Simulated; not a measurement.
System: linear Co chain.

The cell holds 13 atoms: 13 Co. Cell: a = 7.500 Å, b = 7.500 Å, c = 30.603 Å, α = 90.0°, β = 90.0°, γ = 90.0°. Vacuum lies along a and b. The structure's axis is c.

```
Co
1.0
     7.50000    0.00000    0.00000
     0.00000    7.50000    0.00000
     0.00000    0.00000   30.60318
Co
13
Direct
  0.50000 0.50000 0.00000
  0.50000 0.50000 0.07391
  0.50000 0.50000 0.14781
  0.50000 0.50000 0.22172
  0.50000 0.50000 0.29563
  0.50000 0.50000 0.36953
  0.50000 0.50000 0.48265
  0.50000 0.50000 0.55656
  0.50000 0.50000 0.63047
  0.50000 0.50000 0.70437
  0.50000 0.50000 0.77828
  0.50000 0.50000 0.85219
  0.50000 0.50000 0.92609
```

Method: DFT RPBE, plane waves, PAW; transmission of a junction in a chain. Run with stretch of the bond 1.2 Å, cutoff 420 eV, 1×1×4 k-mesh, Fermi-Dirac occupations, smearing width 0.05 eV, collinear spin, PAW set soft 2, starting moments on Co, summing to 27.3 μB. The run is spin-polarised. The program calls the step of the lead's Hamiltonian too large.

Predict the transmission against energy.

Each channel passes at most one electron wave, so a value between whole numbers means that at least one channel is partly reflected. The transmission at the Fermi level comes to 0.861 (spin up) and 0.847 (spin down).

The transmission by energy, zero at the Fermi level:

```
energy (eV)  spin up  spin down
     -2.000    0.822      0.177
     -1.965    0.863      0.183
     -1.790    0.683      0.214
     -1.615    0.893      0.250
     -1.510    0.960      0.274
     -1.405    0.926      0.313
     -1.195    0.782      0.388
     -0.985    0.685      0.470
     -0.810    0.702      0.777
     -0.600    0.771      0.777
     -0.390    0.833      0.653
     -0.215    0.858      0.713
     -0.075    0.862      0.803
     -0.005    0.861      0.844
      0.205    0.847      0.925
      0.415    0.833       1.09
      0.485    0.831       1.10
      0.590    0.830       1.07
      0.800    0.841      0.998
      1.010    0.866      0.998
      1.185    0.892      0.898
      1.395    0.925      0.926
      1.605    0.952      0.953
      1.815    0.973      0.975
```

Measured cost: 7 min on 4 threads of Arm Neoverse V2, shared host (SCF, transmission and DOS, RPBE, spin-polarised, Co, 13 atoms, k-mesh 1×1×4, cutoff 420 eV).

[Logs are printed without paths, hosts, clocks, repeated set-up lines and the standing remarks that a program may print on its own settings, such as how far it seeks lower states.]

[Hosts, paths, dates, database ids (printed as entryN), source tags and the programs' standing remarks are cut or masked in the printed files.]
